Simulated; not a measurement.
# Simulated STM of Pd(221), part 3 of 3

Wanted: filled- and empty-state images of Pd(221).

Plane-wave DFT, PBE, built-in PAW (the session's first sound run).

So far, work function, upper face (eV): step 2 (relaxation) 5.01; step 3 (images and spectra) 5.02.

### Step 4. A changed input

Level of this step: plane-wave DFT, PBE, built-in PAW; Tersoff-Hamann images.

A run with a changed input: it repeats the earlier run that gave the images with kpoints.mp_grid.grid from [22, 8, 1] to [6, 2, 1]; its output block differs too.

File input.yaml:

```yaml
crystal:
  lattice:
    - [2.75064538, 0.0, 0.0]
    - [0.0, 8.25193614, 0.0]
    - [0.0, 0.0, 25.4283333333]
  atoms:
    - { symbol: Pd, position: [0.5, 0.83333333, 0.3342727928] }
    - { symbol: Pd, position: [0.0, 0.11111111, 0.3597692862] }
    - { symbol: Pd, position: [0.5, 0.38888889, 0.3852657796] }
    - { symbol: Pd, position: [0.0, 0.66666667, 0.4107622731] }
    - { symbol: Pd, position: [0.5, 0.9448292629, 0.4386874812] }
    - { symbol: Pd, position: [0.0, 0.2259582042, 0.4645665859] }
    - { symbol: Pd, position: [0.5, 0.5068863267, 0.4896575332] }
    - { symbol: Pd, position: [0.0, 0.7812350389, 0.5176679489] }
    - { symbol: Pd, position: [0.5, 0.0600084102, 0.5424969754] }
    - { symbol: Pd, position: [0.0, 0.3423048571, 0.567576754] }
    - { symbol: Pd, position: [0.5, 0.6239269067, 0.5972968467] }
    - { symbol: Pd, position: [0.0, 0.8975483745, 0.6229780193] }
    - { symbol: Pd, position: [0.5, 0.1703876583, 0.6465671237] }
    - { symbol: Pd, position: [0.0, 0.4463035716, 0.6697295825] }
kpoints:
  mp_grid: { grid: [6, 2, 1] }
hamiltonian:
  xc: pbe
scf:
  occupations: { method: fermi_dirac, width: 0.05 }
  convergence: { dr2_threshold: 1.0e-09 }
  n_extra_bands: 28
efield:
  axis: 3
  dipole_correction: true
  ramp_position: 0.97
  ramp_width: 0.06
output:
  band_densities: [{ e_range: [-0.7, 0] }, { e_range: [0, 0.7] }]
  write_potential: true
  write_density: true
  volumetric_format: npy
```

Launch:

```
> dft run input.yaml --threads 4 --pin off --max-ram 6144MiB --backend cpu --events-out ev --progress --plain --runs-dir out
```

Numbers of over 12 decimals in the logs are rounded to 6 here.

The log of the run:

```text
[...]
Crystal: 14 atoms, lattice volume = 577.176 Å³
Basis set: ecut = 420 eV, 11359 PW (Γ)
Bands: 154, of which v1, the nominal top of the filled ones, is band 126 counted from 1 (125 counted from 0)
Symmetry: 2 space group operations
[...]
k-points: 8 of 12
[...]
SCF iter   1: F=—  HF=-97615.854019 eV  |F-HF|=—  |Δ(HF+E_count)|=         —  Δρ=1.13e-2  dr2=4.28e0  ethr=1.77e-3  p=-0.003 e·Å  D=-1.00e-3 V/Å  ΔV_dip=0.03 eV  dr2_dipole=1.21e-2  V_vac-E_F(+/−)=4.75/4.73 eV  ⟨swp⟩=7.9  Hψ=5351  notcnv=0  defer=58
[...]
SCF iter  15: F=-97615.750399 eV  HF=-97615.750399 eV  |F-HF|=2.04e-10  |Δ(HF+E_count)|=  6.40e-10  Δρ=1.74e-7  dr2=3.39e-10  ethr=1.00e-12  p=-0.001 e·Å  D=-4.65e-4 V/Å  ΔV_dip=0.01 eV  dr2_dipole=9.00e-15  V_vac-E_F(+/−)=5.04/5.02 eV  ⟨swp⟩=15.2  Hψ=4806  notcnv=0
SCF 1 converged in 15 iterations: F = -97615.750399 eV  dr2 = 3.39e-10
[...]
SCF converged after 15 iterations
Free energy (F): -97615.750399 eV
[...]
Internal energy: -97615.490623 eV  (E = F + TS)
E sigma→0 (E₀):  -97615.620511 eV
Entropy (-TS):   -0.259776 eV (-18.555 meV/atom)
Fermi energy:    3.836923 eV
Dipole field:    D = -0.000465 V/Å  (p = -0.001483 e·Å, saw-weighted, corrected)
Work function:   Φ+ = 5.0366 eV   Φ− = 5.0248 eV
[...]
--- Band table (eV; the first three rows and the last of 8) ---
  k-point 0: bands = [... 122 lower, 3.5128, 3.5426, 3.5460, 3.5883, 3.6665, 3.7354, 3.7692, 3.8400, ... 24 higher]
  k-point 1: bands = [... 122 lower, 3.5686, 3.5954, 3.6381, 3.6958, 3.7806, 3.8264, 3.8569, 3.8616, ... 24 higher]
  k-point 2: bands = [... 122 lower, 3.4640, 3.6372, 3.6760, 3.7239, 3.7569, 3.8808, 3.9017, 4.0553, ... 24 higher]
  k-point 7: bands = [... 122 lower, 3.9879, 3.9978, 4.0856, 4.0950, 6.2271, 6.2387, 6.3274, 6.3286, ... 24 higher]
--- Band densities, each state counted as filled ---
  window                                       electrons  max residual (eV)  cut levels
  e_range: [-0.7, 0]                           23.333333             4.3e-6           0
  e_range: [0, 0.7]                             8.166667             1.3e-5           0
```

The job ended after 33 s (4 threads of Arm Neoverse V1, shared host; peak memory 2.1 GiB).

```csv
quantity,this run,earlier run,difference
"work function, upper face (eV)",5.037,5.025,0.012
dipole along the normal (e·Å),-0.001483,-0.001283,-2.0e-4
decay constant at -0.7 V (Å⁻¹),1.261,1.264,-0.0025
"corrugation at -0.7 V, setpoint from 2.5 Å (Å)",1.238,1.317,-0.079
decay constant at +0.7 V (Å⁻¹),1.143,1.140,0.0029
"corrugation at +0.7 V, setpoint from 2.5 Å (Å)",1.355,1.374,-0.019
```

What moves beyond 0.01 in its unit (for the dipole 0.5 % and 5e-5 e·Å, for corrugations under 0.1 Å a tenth of their size): corrugation at -0.7 V, setpoint from 2.5 Å (-0.0791 Å), dipole along the normal (-0.0002 e·Å), corrugation at +0.7 V, setpoint from 2.5 Å (-0.0192 Å) and work function, upper face (+0.012 eV).

The change shows in the results, which are not taken further.

### Step 5. A changed input

Another changed input: it repeats the earlier run that gave the images with scf.lower_state_search to light and basis.ecutwfc to 58.8 Ry; its output block differs too.

input.yaml: that of step 4 with these lines changed.

```diff
@@ -21,3 +21,3 @@
 kpoints:
-  mp_grid: { grid: [6, 2, 1] }
+  mp_grid: { grid: [22, 8, 1] }
 hamiltonian:
@@ -28,2 +28,3 @@
   n_extra_bands: 28
+  lower_state_search: light
 efield:
@@ -38 +39,3 @@
   volumetric_format: npy
+basis:
+  ecutwfc: "58.8 Ry"
```

The log of the run:

```text
[...]
Crystal: 14 atoms, lattice volume = 577.176 Å³
Basis set: ecut = 800.014756 eV, 29671 PW (Γ)
Bands: 154, of which v1, the nominal top of the filled ones, is band 126 counted from 1 (125 counted from 0)
Symmetry: 2 space group operations
[...]
k-points: 60 of 176 (time reversal used)
[...]
SCF iter   1: F=—  HF=-97615.845107 eV  |F-HF|=—  |Δ(HF+E_count)|=         —  Δρ=1.05e-2  dr2=4.11e0  ethr=1.77e-3  p=-0.003 e·Å  D=-1.00e-3 V/Å  ΔV_dip=0.03 eV  dr2_dipole=1.75e-2  V_vac-E_F(+/−)=4.77/4.74 eV  ⟨swp⟩=15.5  Hψ=51170  notcnv=0  defer=692
[...]
SCF iter  14: F=-97615.760251 eV  HF=-97615.760251 eV  |F-HF|=1.75e-10  |Δ(HF+E_count)|=  5.68e-10  Δρ=1.52e-7  dr2=2.63e-10  ethr=1.00e-12  p=-0.001 e·Å  D=-4.03e-4 V/Å  ΔV_dip=0.01 eV  dr2_dipole=4.25e-12  V_vac-E_F(+/−)=5.02/5.01 eV  ⟨swp⟩=23.1  Hψ=35597  notcnv=0
SCF 1 converged in 14 iterations: F = -97615.760251 eV  dr2 = 2.63e-10
[...]
WARN: The input density's exchange-correlation potential varies sharply where the density is thin. Do not read a vacuum level from v_tot or v_xc, or from such a field of the output density. On a cell that repeats whose density bears no net charge and no dipole along the vacuum's axis use v_es (v_loc + v_h of the components); under efield.dipole_correction with no amplitude use v_es + v_field, which holds any external [...]
SCF converged after 14 iterations
the last check of whether an eigenvalue changes by more than its tolerance under the output density was not made (no_room)
Free energy (F): -97615.760251 eV
[...]
Internal energy: -97615.500276 eV  (E = F + TS)
E sigma→0 (E₀):  -97615.630264 eV
Entropy (-TS):   -0.259974 eV (-18.570 meV/atom)
Fermi energy:    3.844708 eV
Dipole field:    D = -0.000404 V/Å  (p = -0.001290 e·Å, saw-weighted, corrected)
Work function:   Φ+ = 5.0242 eV   Φ− = 5.0139 eV
[...]
--- Band table (eV; the first three rows and the last of 60) ---
  k-point 0: bands = [... 122 lower, 3.5272, 3.5562, 3.5618, 3.5993, 3.6827, 3.7503, 3.7885, 3.8594, ... 24 higher]
  k-point 1: bands = [... 122 lower, 3.5216, 3.5288, 3.6001, 3.6409, 3.6949, 3.8031, 3.8154, 3.8384, ... 24 higher]
  k-point 2: bands = [... 122 lower, 3.5833, 3.5838, 3.6274, 3.7470, 3.7826, 3.8125, 3.8584, 3.9137, ... 24 higher]
  k-point 59: bands = [... 122 lower, 4.0019, 4.0100, 4.1045, 4.1139, 6.2355, 6.2476, 6.3373, 6.3377, ... 24 higher]
--- Band densities, each state counted as filled ---
  window                                       electrons  max residual (eV)  cut levels
  e_range: [-0.7, 0]                           24.306818             2.7e-6           0
  e_range: [0, 0.7]                             7.750000             5.0e-4           0
```

Wall time 13 min (4 threads); peak memory 5.7 GiB.

Numbers from this step:

```yaml
energy_at_zero_smearing: -97615.6303 eV
work_function_upper_face: 5.024 eV
dipole_along_the_normal: -0.001290 e·Å
decay_constant_at_minus_0p7_v: 1.263 Å⁻¹
```

Tip height over the top atom over a1 and a2. Constant current at the density 3.507e-04 e/Å^3, sample bias -0.7 V.

Ten even steps from '_' (1.60 Å) to '@' (2.92 Å):
```
::::::::::::::::::::::::::::::::::::::::::::::::::::::
::::::::........................................::::::
......................................................
................________________________..............
..........____________________________________........
......____________________________________________....
................________________________..............
::::::::::::::::::::::............::::::::::::::::::::
==================--------------------================
**************++++++++++++++++++++++++++++************
####################****************##################
%%%%%%%%%%%%%%%%%%%%################%%%%%%%%%%%%%%%%%%
@@@@@@@@@@@@@@%%%%%%%%%%%%%%%%%%%%%%%%%%%%@@@@@@@@@@@@
@@@@@@@@@@@@@@@@@@@@@@@@%%%%%%%%@@@@@@@@@@@@@@@@@@@@@@
@@@@@@@@@@@@@@@@@@@@@@@@@@@@@@@@@@@@@@@@@@@@@@@@@@@@@@
@@@@@@@@@@@@@@@@@@@@@@@@@@@@@@@@@@@@@@@@@@@@@@@@@@@@@@
@@@@@@@@@@@@@@@@@@@@%%%%%%%%%%%%%%%%@@@@@@@@@@@@@@@@@@
@@@@@@@@%%%%%%%%%%%%%%%%%%%%%%%%%%%%%%%%%%%%%%%%@@@@@@
%%%%%%%%%%%%%%%%########################%%%%%%%%%%%%%%
######################################################
******************************************************
++++++++++++********************************++++++++++
++++++++++++++++++++++++++++++++++++++++++++++++++++++
==========++++++++++++++++++++++++++++++++++++========
======================++++++++++++====================
----------------========================--------------
::::::::::------------------------------------::::::::
```
Columns: a1 from 0 to 0.963; rows upwards: a2 from 0 to 0.975.

Tip height over the top atom over a1 and a2. Constant current at the density 3.050e-04 e/Å^3, sample bias +0.7 V.

Ten even steps from '0' (1.58 Å) to '9' (2.95 Å):
```
111111111111111111111111111
000000000000000000000000000
000000000000000000000000000
000000000000000000000000000
000000000000000000000000000
000000000000000000000000000
111111111111111111111111111
333333332222222222223333333
555444444444444444444444455
666666666655555555666666666
777777777777777777777777777
888888888888888888888888888
999999999888888888899999999
999999999999999999999999999
999999999999999999999999999
999999999999999999999999999
999999999999999999999999999
999999988888888888888999999
888888888888888888888888888
777777777777777777777777777
666666666666666666666666666
555555555555555555555555555
444444555555555555555544444
334444444444444444444444443
333333333333333333333333333
222222222222222222222222222
111111111122222222111111111
```
Columns: a1 from 0 to 0.963; rows upwards: a2 from 0 to 0.975.

```csv
quantity,this run,earlier run,difference
"work function, upper face (eV)",5.024,5.025,-3.7e-4
dipole along the normal (e·Å),-0.001290,-0.001283,-6.7e-6
decay constant at -0.7 V (Å⁻¹),1.263,1.264,-3.6e-4
"corrugation at -0.7 V, setpoint from 2.5 Å (Å)",1.318,1.317,6.1e-4
decay constant at +0.7 V (Å⁻¹),1.140,1.140,-3.7e-4
"corrugation at +0.7 V, setpoint from 2.5 Å (Å)",1.374,1.374,-6.1e-5
```

Nothing in the table moves by 0.01 in its unit (for the dipole 0.5 % and 5e-5 e·Å).

### Step 6. Results

```json
{"work function": "5.02 eV", "filled states, sample bias -0.2 V, setpoint the mean density at 2.5 Å": "corrugation 1.3 Å, highest over Pd", "filled states, sample bias -0.2 V, setpoint the mean density at 4 Å": "corrugation 0.93 Å, highest over Pd", "filled states, sample bias -0.7 V, setpoint the mean density at 2.5 Å": "corrugation 1.3 Å, highest over Pd", "filled states, sample bias -0.7 V, setpoint the mean density at 4 Å": "corrugation 0.92 Å, highest over Pd", "filled states, sample bias -1.5 V, setpoint the mean density at 2.5 Å": "corrugation 1.2 Å, highest over Pd", "filled states, sample bias -1.5 V, setpoint the mean density at 4 Å": "corrugation 0.88 Å, highest over Pd", "empty states, sample bias +0.2 V, setpoint the mean density at 2.5 Å": "corrugation 1.2 Å, highest over Pd", "empty states, sample bias +0.2 V, setpoint the mean density at 4 Å": "corrugation 0.88 Å, highest over Pd", "empty states, sample bias +0.7 V, setpoint the mean density at 2.5 Å": "corrugation 1.4 Å, highest over Pd", "empty states, sample bias +0.7 V, setpoint the mean density at 4 Å": "corrugation 1.1 Å, highest over Pd", "empty states, sample bias +1.5 V, setpoint the mean density at 2.5 Å": "corrugation 1.2 Å, highest over Pd", "empty states, sample bias +1.5 V, setpoint the mean density at 4 Å": "corrugation 0.82 Å, highest over Pd"}
```

In words: The bright spots lie over Pd in the filled states and over Pd in the empty states, with corrugations from 0.82 to 1.4 Å. Between 3 and 5 Å the density falls as exp(−2κz) with κ from 1.09 to 1.29 Å⁻¹, so the current drops by a factor of 8.8 to 13 per ångström. On this stepped face the corrugation is mostly the profile of the step. The Tersoff-Hamann model takes an s-wave tip and leaves out forces between tip and sample. Images nearer than 3 Å are at the edge of what it can describe. The in-plane cell was held at the value typed in, not relaxed. Spin-orbit coupling is left out, which matters for the bands of elements this heavy.

[Logs are printed without paths, hosts, clocks, repeated set-up lines and the standing remarks that a program may print on its own settings, such as how far it seeks lower states.]

[Hosts, paths, dates, database ids (printed as entryN), source tags and the programs' standing remarks are cut or masked in the printed files.]
